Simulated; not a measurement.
# 1T-MnS2 monolayer in a perpendicular field

Wanted: the out-of-plane response of the 1T-MnS2 monolayer. A positive field points along +c.

Calculated with an electronic-structure code; plane-wave DFT, PBE-D3(BJ), built-in PAW.

### 1. Set-up

The cell holds 3 atoms: 2 S and 1 Mn. Its edges and angles: a = 3.326 Å, b = 3.326 Å, c = 36.208 Å, α = 90.0°, β = 90.0°, γ = 120.0°. Vacuum lies along c.

### 2. Relaxation

The starting cell is a guess, so the in-plane lattice and the atoms are relaxed first, with the slab cut off from its images along the normal.

File input.yaml:

```yaml
crystal:
  lattice:
    - [3.325853, 0.0, 0.0]
    - [-1.6629265, 2.8802731873, 0.0]
    - [0.0, 0.0, 36.2076361785]
  atoms:
    - { symbol: S, position: [0.6666666667, 0.3333333333, 0.4639905217] }
    - { symbol: Mn, position: [0.0, 0.0, 0.5], spin: 4.0 }
    - { symbol: S, position: [0.3333333333, 0.6666666667, 0.5360094783] }
  periodic: [true, true, false]
magnetization:
  spin_polarized: true
kpoints:
  mp_grid: { grid: [12, 12, 1] }
hamiltonian:
  xc: pbe
  dispersion: d3bj
scf:
  occupations: { method: fermi_dirac, width: 0.05 }
  convergence: { dr2_threshold: 1.0e-09 }
relax:
  f_tol: 0.004
  max_steps: 90
  cell: {}
output:
  write_potential: true
  write_density: true
  volumetric_format: npy
```

Launch:

```sh
dft run input.yaml --threads 2 --pin off --max-ram 3072MiB --backend cpu --events-out ev --progress --plain --runs-dir out
```

Numbers of over 12 decimals in the logs are rounded to 6 here.

The program printed:

```text
Warning: relax.cell: scf.convergence.dr2_threshold = 1e-9 eV is looser than the 1.88735640431e-10 eV advised for a relaxation that steers and ends on the stress (1e-10 eV for each atom of the cell: 3, times the square of relax.cell.stress_2d_tol = 0.05 N/m over 12.6 Å (the atoms' height at the walk's start and 5 Å past either face), 3.966e-2 GPa, over a crystal's default 0.05). What an SCF threshold leaves in a stress goes as its square root, and in the free energy as the threshold itself, and one threshold admits the most on a small cell: [figures from the program's tests cut] Set scf.convergence.dr2_threshold to 1.88735640431e-10 eV or tighter. [rest of the remark cut]
Engine: dft, aarch64-unknown-linux-gnu
Pseudopotentials: kind: paw
Pseudopotential: S, paw, valence charge 6, recommended cutoff 420 eV (normal), S.paw
Pseudopotential: Mn, paw, valence charge 15, recommended cutoff 420 eV (normal), Mn.paw
Functional definition: PBE
  parameter kappa = 0.804
  parameter beta = 0.066725
  exchange = pbe_x(kappa = kappa, mu = beta*pi^2/3)
  correlation = pbe_c(beta = beta)
Crystal: 3 atoms, lattice volume = 346.846 Å³
Basis set: ecut = 420 eV, 6901 PW (Γ), exchange–correlation on 48×48×486 points (8 copies of the dense FFT grid, shifted against one another)
Bands: 20, of which v1, the nominal top of the filled ones, is band 14 counted from 1 (13 counted from 0)
Symmetry: 12 space group operations
Space group: P-3m1 (ITA 164), of the structure as read, at distance tolerance 7.0e-5 Å
Magnetic group: BNS 164.85 (UNI 1315), of the structure as read, at distance tolerance 7.0e-5 Å
k-points: 19 of 144
Non-local potential: S, projectors of the file, l = 0: 2, l = 1: 2, l = 2: 2
Non-local potential: Mn, projectors of the file, l = 0: 3, l = 1: 2, l = 2: 3, l = 3: 1
PAW form: soft (Blöchl's): semilocal exchange-correlation on the pseudo side does not see the compensation charge
PAW one-centre angular grid: S, 110 points (default); XC on 64 Gauss nodes
PAW one-centre angular grid: Mn, 590 points (default); XC on 64 Gauss nodes
Initial density: superposition of atomic densities (neutral atoms: chi_scale 0, normalization atom)
Starting moments: Σ|m| = 4 μB on 1 of 3 sites
Initial wavefunctions: pseudopotential atomic-orbital guess
Functional: x = pbe(κ = 0.804, μ = 0.219515), c = pbe(β = 0.066725)
SCF iter   1: F=—  HF=-5705.541805 eV  |F-HF|=—  |Δ(HF+E_count)|=         —  Δρ=2.23e-2 (↑2.23e-2 ↓1.05e-2)  dr2=2.16e0  dr2_m=4.48e-1  M=3.000 μB ∫|m|=3.655 μB  β_m=0.30  ethr=3.10e-3  ⟨swp⟩=17.0  Hψ=7463  notcnv=0
Mixer restart at iter 1: flushing history
preconditioner: auto → Resta (q_TF=auto, 1.783 Å⁻¹)  ε∞=1.8  [insulator: Δε(μ)=0.848 eV  Ē_g=9.843 eV  σ=0.050 eV  W_gap=1.00  n_scr=20 (ndim 8)  ℏωp=8.7 eV  f_vac=0.812  D(μ)=0.00/eV (n_scr^D=0)  ε∞_Penn≈1.8  vacuum switching on, ρ_ref=7.0e-3 e/Å³]
spin=Collinear: Resta preconditioning applied to the charge; magnetization (m = ρ↑ − ρ↓) channel mixes plain (no charge-response kernel on spin).
SCF iter   2: F=—  HF=-5704.699650 eV  |F-HF|=—  |Δ(HF+E_count)|=   8.42e-1  Δρ=9.49e-3 (↑6.90e-3 ↓9.49e-3)  dr2=4.45e-1  dr2_m=1.33e-1  M=3.000 μB ∫|m|=3.685 μB  β_m=0.32  ethr=3.10e-3  ⟨swp⟩=4.2  Hψ=2056  notcnv=0  defer=55
SCF iter   3: F=—  HF=-5704.942408 eV  |F-HF|=—  |Δ(HF+E_count)|=   2.43e-1  Δρ=6.55e-3 (↑6.49e-3 ↓6.55e-3)  dr2=9.44e-2  dr2_m=1.07e-1  M=2.999 μB ∫|m|=3.581 μB  β_m=0.55  ethr=1.65e-3  ⟨swp⟩=3.9  Hψ=1590  notcnv=0  defer=54
SCF iter   4: F=—  HF=-5705.237208 eV  |F-HF|=—  |Δ(HF+E_count)|=         —  Δρ=7.28e-3 (↑5.79e-3 ↓7.28e-3)  dr2=1.03e-1  dr2_m=1.29e-1  M=2.963 μB ∫|m|=3.223 μB  β_m=0.55  ethr=3.50e-4  ⟨swp⟩=3.9  Hψ=1880  notcnv=0  defer=41
SCF iter   5: F=—  HF=-5705.300384 eV  |F-HF|=—  |Δ(HF+E_count)|=   6.32e-2  Δρ=3.29e-3 (↑3.29e-3 ↓2.85e-3)  dr2=1.77e-2  dr2_m=2.85e-2  M=2.958 μB ∫|m|=3.164 μB  β_m=0.70  ethr=3.50e-4  ⟨swp⟩=3.9  Hψ=1617  notcnv=0  defer=44
SCF iter   6: F=—  HF=-5705.305783 eV  |F-HF|=—  |Δ(HF+E_count)|=   5.40e-3  Δρ=1.47e-3 (↑1.47e-3 ↓3.50e-4)  dr2=4.03e-3  dr2_m=2.53e-3  M=2.952 μB ∫|m|=3.132 μB  β_m=0.75  ethr=6.57e-5  ⟨swp⟩=3.9  Hψ=1842  notcnv=0  defer=40
SCF iter   7: F=—  HF=-5705.305267 eV  |F-HF|=—  |Δ(HF+E_count)|=   5.16e-4  Δρ=4.65e-4 (↑4.65e-4 ↓4.48e-5)  dr2=6.25e-4  dr2_m=1.90e-4  M=2.950 μB ∫|m|=3.125 μB  β_m=0.80  ethr=1.49e-5  ⟨swp⟩=2.8  Hψ=1261  notcnv=0  defer=40
SCF iter   8: F=—  HF=-5705.305232 eV  |F-HF|=—  |Δ(HF+E_count)|=   3.53e-5  Δρ=2.96e-5 (↑2.96e-5 ↓1.87e-5)  dr2=8.26e-6  dr2_m=5.46e-7  M=2.949 μB ∫|m|=3.123 μB  β_m=0.82  ethr=2.32e-6  ⟨swp⟩=2.9  Hψ=1502  notcnv=0  defer=38
SCF iter   9: F=—  HF=-5705.305235 eV  |F-HF|=—  |Δ(HF+E_count)|=   2.59e-6  Δρ=1.34e-5 (↑1.07e-5 ↓1.34e-5)  dr2=9.40e-7  dr2_m=2.99e-7  M=2.949 μB ∫|m|=3.123 μB  β_m=0.91  ethr=3.06e-8  ⟨swp⟩=3.5  Hψ=1638  notcnv=0  defer=36
SCF iter  10: F=—  HF=-5705.305236 eV  |F-HF|=—  |Δ(HF+E_count)|=   1.03e-6  Δρ=6.69e-6 (↑4.94e-6 ↓6.69e-6)  dr2=4.38e-7  dr2_m=4.59e-9  M=2.949 μB ∫|m|=3.123 μB  β_m=0.88  ethr=3.48e-9  ⟨swp⟩=3.1  Hψ=1448  notcnv=0  defer=36
SCF iter  11: F=—  HF=-5705.305236 eV  |F-HF|=—  |Δ(HF+E_count)|=   2.82e-8  Δρ=7.76e-7 (↑5.09e-7 ↓7.76e-7)  dr2=1.86e-9  dr2_m=1.88e-10  M=2.949 μB ∫|m|=3.123 μB  β_m=0.94  ethr=1.62e-9  ⟨swp⟩=3.0  Hψ=1348  notcnv=0  defer=36
SCF iter  12: F=—  HF=-5705.305236 eV  |F-HF|=—  |Δ(HF+E_count)|=  2.20e-10  Δρ=1.58e-7 (↑1.58e-7 ↓1.19e-7)  dr2=4.19e-10  dr2_m=8.84e-12  M=2.949 μB ∫|m|=3.123 μB  β_m=0.90  ethr=6.88e-12  ⟨swp⟩=3.3  Hψ=1677  notcnv=0  defer=36
SCF iter  13: F=-5705.305236 eV  HF=-5705.305236 eV  |F-HF|=4.55e-11  |Δ(HF+E_count)|=  1.33e-10  Δρ=6.94e-8 (↑6.31e-8 ↓6.94e-8)  dr2=6.29e-11  dr2_m=3.22e-13  M=2.949 μB ∫|m|=3.123 μB  ethr=1.55e-12  ⟨swp⟩=7.3  Hψ=4893  notcnv=0
SCF 1 converged in 13 iterations: F = -5705.305236 eV  dr2 = 6.29e-11
  greatest PAW one-centre occupation: 1.000 electrons in one spin orbital (limit 2), on the Mn atom at site 1 (counted from 0), in its partial waves of l = 1
relax step   1: F+E_penalty+E_count = -5705.30523576 eV  Δ(F+E_penalty+E_count) = +0.000e0 eV  max|allowed force component| = 1.919e-1 eV/Å  Δτ_max = 0.0000 Å  P = -0.169 N/m  Ω = 346.846 Å³  fix = [c, alpha, beta]  reactions: c -0.000 N/m  (13 SCF iters, accepted)
Crystal: 3 atoms, lattice volume = 342.768 Å³
Basis set: ecut = 420 eV, 6805 PW (Γ), exchange–correlation on 48×48×486 points (8 copies of the dense FFT grid, shifted against one another)
Initial density: handed on by an earlier stage of this run
[...]
relax step   5: F+E_penalty+E_count = -5705.31386260 eV  Δ(F+E_penalty+E_count) = -7.826e-5 eV  max|allowed force component| = 9.374e-4 eV/Å  Δτ_max = 0.0013 Å  P = -0.003 N/m  Ω = 338.154 Å³  energy of the carried Pulay correction = +1.850e-4 eV  fix = [c, alpha, beta]  reactions: c -0.000 N/m  (8 SCF iters, accepted)
Initial wavefunctions: pseudopotential atomic-orbital guess (no wavefunctions were taken with the density)
iter 1 solved again at ethr=1.07e-6 eV; its pass at ethr=3.10e-3 eV (dr2=2.88e-4 eV) is discarded
SCF iter   1: F=—  HF=-5705.313653 eV  |F-HF|=—  |Δ(HF+E_count)|=         —  Δρ=7.91e-6 (↑4.60e-6 ↓7.91e-6)  dr2=2.31e-7  dr2_m=4.31e-8  M=2.878 μB ∫|m|=3.046 μB  β_m=0.65  ethr=1.07e-6  ⟨swp⟩=4.5  Hψ=10058  notcnv=0
eigensolver tolerance schedule: the retry pair's looser diagonalisation over-reported the residual by 1246.55 of it (diagonalisation noise at 0.75 of the residual, at the tolerance the schedule requests for it); recorded, not acted on — ethr = c·dr2/N_el stays at c = 1.0e-1
preconditioner: auto → LDOS  [metal: Δε(μ)=0.097 eV  Ē_g=9.127 eV  σ=0.050 eV  W_gap=0.44  n_scr=18 (ndim 8)  ℏωp=8.8 eV  f_vac=0.816  D(μ)=0.89/eV (n_scr^D=6)]
spin=Collinear: LDOS preconditioning applied to the charge; magnetization (m = ρ↑ − ρ↓) channel mixes plain (no charge-response kernel on spin).
SCF iter   2: F=—  HF=-5705.313686 eV  |F-HF|=—  |Δ(HF+E_count)|=   3.34e-5  Δρ=3.83e-6 (↑3.83e-6 ↓2.77e-6)  dr2=6.87e-8  dr2_m=1.50e-8  M=2.878 μB ∫|m|=3.046 μB  β_m=0.63  ethr=8.55e-10  ⟨swp⟩=4.5  Hψ=2109  notcnv=0
SCF iter   3: F=—  HF=-5705.313686 eV  |F-HF|=—  |Δ(HF+E_count)|=   2.31e-8  Δρ=9.77e-7 (↑7.89e-7 ↓9.77e-7)  dr2=1.55e-9  dr2_m=1.85e-9  M=2.877 μB ∫|m|=3.046 μB  β_m=0.70  ethr=2.54e-10  ⟨swp⟩=1.7  Hψ=945  notcnv=0
SCF iter   4: F=—  HF=-5705.313686 eV  |F-HF|=—  |Δ(HF+E_count)|=   5.79e-8  Δρ=6.70e-7 (↑6.70e-7 ↓3.18e-7)  dr2=9.26e-10  dr2_m=6.81e-10  M=2.877 μB ∫|m|=3.046 μB  β_m=0.76  ethr=5.74e-12  ⟨swp⟩=3.3  Hψ=1636  notcnv=0
iter 5 met the thresholds in force, and the SCF goes on: an eigenvalue changes by 1.49 meV, over its tolerance of 0.05 meV (output.eigenvalues, Limitations)
SCF iter   5: F=-5705.313686 eV  HF=-5705.313686 eV  |F-HF|=3.82e-11  |Δ(HF+E_count)|=   1.07e-8  Δρ=1.60e-7 (↑8.19e-8 ↓1.60e-7)  dr2=1.38e-10  dr2_m=3.54e-11  M=2.877 μB ∫|m|=3.046 μB  β_m=0.69  ethr=3.43e-12  ⟨swp⟩=13.3  Hψ=6041  notcnv=0
iter 6 met the thresholds in force, and the SCF goes on: an eigenvalue changes by 2.94 meV, over its tolerance of 0.05 meV (output.eigenvalues, Limitations)
SCF iter   6: F=-5705.313686 eV  HF=-5705.313686 eV  |F-HF|=5.62e-10  |Δ(HF+E_count)|=  4.42e-10  Δρ=8.23e-8 (↑2.07e-8 ↓8.23e-8)  dr2=2.82e-11  dr2_m=3.91e-12  M=2.877 μB ∫|m|=3.046 μB  β_m=1.00  ethr=1.00e-12  ⟨swp⟩=7.7  Hψ=4480  notcnv=0
Mixer restart at iter 6: flushing history
iter 7 met the thresholds in force, and the SCF goes on: an eigenvalue changes by 0.10 meV, over its tolerance of 0.05 meV (output.eigenvalues, Limitations)
SCF iter   7: F=-5705.313686 eV  HF=-5705.313686 eV  |F-HF|=1.76e-10  |Δ(HF+E_count)|=  6.22e-10  Δρ=1.07e-7 (↑4.58e-8 ↓1.07e-7)  dr2=1.76e-10  dr2_m=3.92e-12  M=2.877 μB ∫|m|=3.046 μB  β_m=1.00  ethr=1.00e-12  ⟨swp⟩=7.6  Hψ=4366  notcnv=0  κ⁻¹=1.0e0(r=1)
SCF iter   8: F=-5705.313686 eV  HF=-5705.313686 eV  |F-HF|=6.37e-12  |Δ(HF+E_count)|=  1.91e-11  Δρ=2.40e-8 (↑1.22e-8 ↓2.40e-8)  dr2=1.57e-12  dr2_m=9.06e-13  M=2.877 μB ∫|m|=3.046 μB  ethr=1.00e-12  ⟨swp⟩=6.2  Hψ=3735  notcnv=0
SCF 6 converged in 8 iterations: F = -5705.313686 eV  dr2 = 1.57e-12
relax step   6: F+E_penalty+E_count = -5705.31368616 eV  Δ(F+E_penalty+E_count) = +1.764e-4 eV  max|allowed force component| = 9.625e-4 eV/Å  Δτ_max = 0.0000 Å  P = -0.003 N/m  Ω = 338.154 Å³  fix = [c, alpha, beta]  reactions: c -0.000 N/m  stress off target by 2.89e-3 N/m on what of the cell is left free  SCF on the basis re-selected at this cell (its energy is not comparable with the rows above)  (8 SCF iters)
basis re-selected at this cell: Δ(F+E_penalty+E_count) = +1.764e-4 eV, ΔP = -0.000 N/m vs the last step (what re-selecting the basis moved, of the pressure what is left beyond the Pulay correction that the steps carried, after the strain that the cell walked since its last selection, with what the two solves' SCF thresholds leave and, on support functions, any second-order correction that the steps lacked; it is no m [...]
WARN: The output density's exchange-correlation potential varies sharply where the density is thin. Do not read a vacuum level from v_tot or v_xc, or from such a field of the output density. On a cell that repeats whose density bears no net charge and no dipole along the vacuum's axis use v_es (v_loc + v_h of the components); under efield.dipole_correction with no amplitude use v_es + v_field, which holds any externa [...]
SCF converged after 8 iterations
an eigenvalue changed by more than its tolerance at an iteration that met the thresholds in force, so the SCF went on 3 times, its first undamped step at iteration 6: the last check found none over its tolerance
Magnetization: 2.8775 μB (14.9387 up, 12.0613 down)
Absolute magnetization: 3.0457 μB (∫|ρ↑−ρ↓|, with the PAW one-centre terms)
Spin contamination: 0.0878 ħ² per cell (⟨S²⟩ above its minimum at these occupations)
Per-site moments (μB) at R_I (Å): [(-0.00966329, 0.957796), (2.657483, 0.957796), (-0.00966329, 0.957796)]
Free energy (F): -5705.313686 eV
Harris-Foulkes:  -5705.313686 eV  (|F-HF|=6.37e-12)
Internal energy: -5705.306005 eV  (E = F + TS)
E sigma→0 (E₀):  -5705.309845 eV
Entropy (-TS):   -0.007681 eV (-2.560 meV/atom)
Fermi energy:    -5.684431 eV
--- Per-component energies (eV) ---
  E_band       = -701.996199
  E_kinetic    = 515.879465
  E_local      = -58206.081131  (includes V_loc(G=0)·N_el)
  E_nonlocal   = 298.155984
  E_hartree    = 28657.868668
  E_xc         = -307.516712
  E_vxc        = -319.846091  (∫ρ·V_xc dr)
  E_paw        = -2499.383404  (= ΣΔE_a)
  E_vpaw       = -305.841664  (= ΣTr[D̂ρ^β])
  E_aug_tail   = -0.000006  (compensation charges beyond the density's cutoff)
  E_ewald      = 25836.421994
  E_disp       = -0.650863  (pairwise vdW)
  E_smearing   = -0.007681  (= −TS)
  E_closure    = 0.000000  (closes the sum)
  Σ components = -5705.313686   (vs F -5705.313686, Δ=0.00e0)
--- Forces (eV/Å), atoms counted from 1 ---
  atom   1  S      0.00000000     0.00000000    -0.00096250
  atom   2  Mn     0.00000000     0.00000000     0.00000000
  atom   3  S     -0.00000000    -0.00000000     0.00096250
  max |Σ_I F_I| component: 0.00e0 eV/Å
--- 2D stress c σ (N/m, compression-positive) ---
       -0.002889      -0.000000      -0.000000
       -0.000000      -0.002889      -0.000000
       -0.000000      -0.000000      -0.000000
  P = ½ c Tr σ = -0.0029 N/m
--- Band table (eV; the first three rows and the last of 38) ---
  k-point 0 ↑: bands = [... 10 lower, -8.3214, -7.4161, -7.1638, -5.5598, -5.5598, -3.4674, -3.4674, -0.6220, ... 2 higher]
  k-point 1 ↑: bands = [... 10 lower, -8.3845, -7.4943, -7.0084, -5.8376, -5.6012, -3.8684, -3.5504, -0.4755, ... 2 higher]
  k-point 2 ↑: bands = [... 10 lower, -8.5229, -7.7120, -6.7496, -6.3283, -5.7730, -4.5754, -3.7048, -0.0862, ... 2 higher]
  k-point 18 ↓: bands = [... 10 lower, -8.2566, -8.2566, -4.8882, -4.4211, -4.4211, -3.4894, -3.4894, 1.5371, ... 2 higher]
  the weakly bound empty levels are not read free of the cell's end (no_gap_told)
--- Relaxed structure (5 steps of the walk, 5 accepted, 1 SCFs on fresh bases) ---
  F+E_penalty+E_count = -5705.31368616 eV   max|allowed force component| = 9.625e-4 eV/Å   (the final SCF, on the basis selected at the relaxed cell)
  cell:  # Å, volume = 338.1541 Å³
    - [3.283915, 0, 0]
    - [-1.641958, 2.843954, 0]
    - [0, 0, 36.2076361785]
  atoms:
    - { symbol: S, position: [0.666667, 0.333333, 0.462980] }
    - { symbol: Mn, position: [0, 0, 0.500000] }
    - { symbol: S, position: [0.333333, 0.666667, 0.537020] }
```

Run time: 58 s. Hardware: 2 threads of Arm Neoverse V1, shared host; peak memory 0.71 GiB.

The steps of the relaxation:

```tsv
step	energy less that of the first step (eV)	largest force component (eV/Å)	volume (Å³)
1	0.0000	0.1919	346.85
2	-0.0070	0.0028	342.77
3	-0.0082	0.0385	340.11
4	-0.0085	0.0257	338.55
5	-0.0086	0.0009	338.15
6*	-0.0085	0.0010	338.15
```

Relaxation steps marked * repeat the geometry before them on a plane-wave basis chosen anew for their cell, so energy and pressure can jump there.

Forces are held to the 12 operations that the run works with; a distortion that breaks them can't arise in this run.

```tsv
cell as run	before	after	change
a (Å)	3.326	3.284	-1.3 %
b (Å)	3.326	3.284	-1.3 %
```

The atoms that moved most (Å, along periodic axes as changes of fractional coordinates times the final cell, across vacuum about the mean position):

```tsv
atom	dx	dy	dz	length
S1	0.000	0.000	-0.037	0.037
S3	0.000	0.000	0.037	0.037
```

Final coordinates:

```cif
data_structure
_symmetry_space_group_name_H-M 'P 1'
_symmetry_Int_Tables_number 1
_cell_length_a 3.2839
_cell_length_b 3.2839
_cell_length_c 36.2076
_cell_angle_alpha 90.000
_cell_angle_beta 90.000
_cell_angle_gamma 120.000
_cell_volume 338.15
loop_
_atom_site_label
_atom_site_type_symbol
_atom_site_fract_x
_atom_site_fract_y
_atom_site_fract_z
_atom_site_occupancy
S1 S 0.66667 0.33333 0.46298 1
Mn2 Mn 0.00000 0.00000 0.50000 1
S3 S 0.33333 0.66667 0.53702 1
```

Numbers from this step:

```yaml
energy_at_zero_smearing: -5705.3098 eV
total_moment: 2.877 μB
site_moments: -0.009663, 2.657, -0.009663 μB
```

Site moment by atom:

```tsv
atom	site moment (μB)
S1	-0.01
Mn2	2.66
S3	-0.01
```

The lattice constant a goes from 3.326 to 3.284 Å.

(Continued in part 2 of 2.)

[Logs are printed without paths, hosts, clocks, repeated set-up lines and the standing remarks that a program may print on its own settings, such as how far it seeks lower states.]

[Hosts, paths, dates, database ids (printed as entryN), source tags and the programs' standing remarks are cut or masked in the printed files.]

[Maps of the electrostatic potential energy from the program leave out the sawtooth potential of an applied field or a dipole correction, so their vacuum need not be flat; planar profiles and work functions include it.]
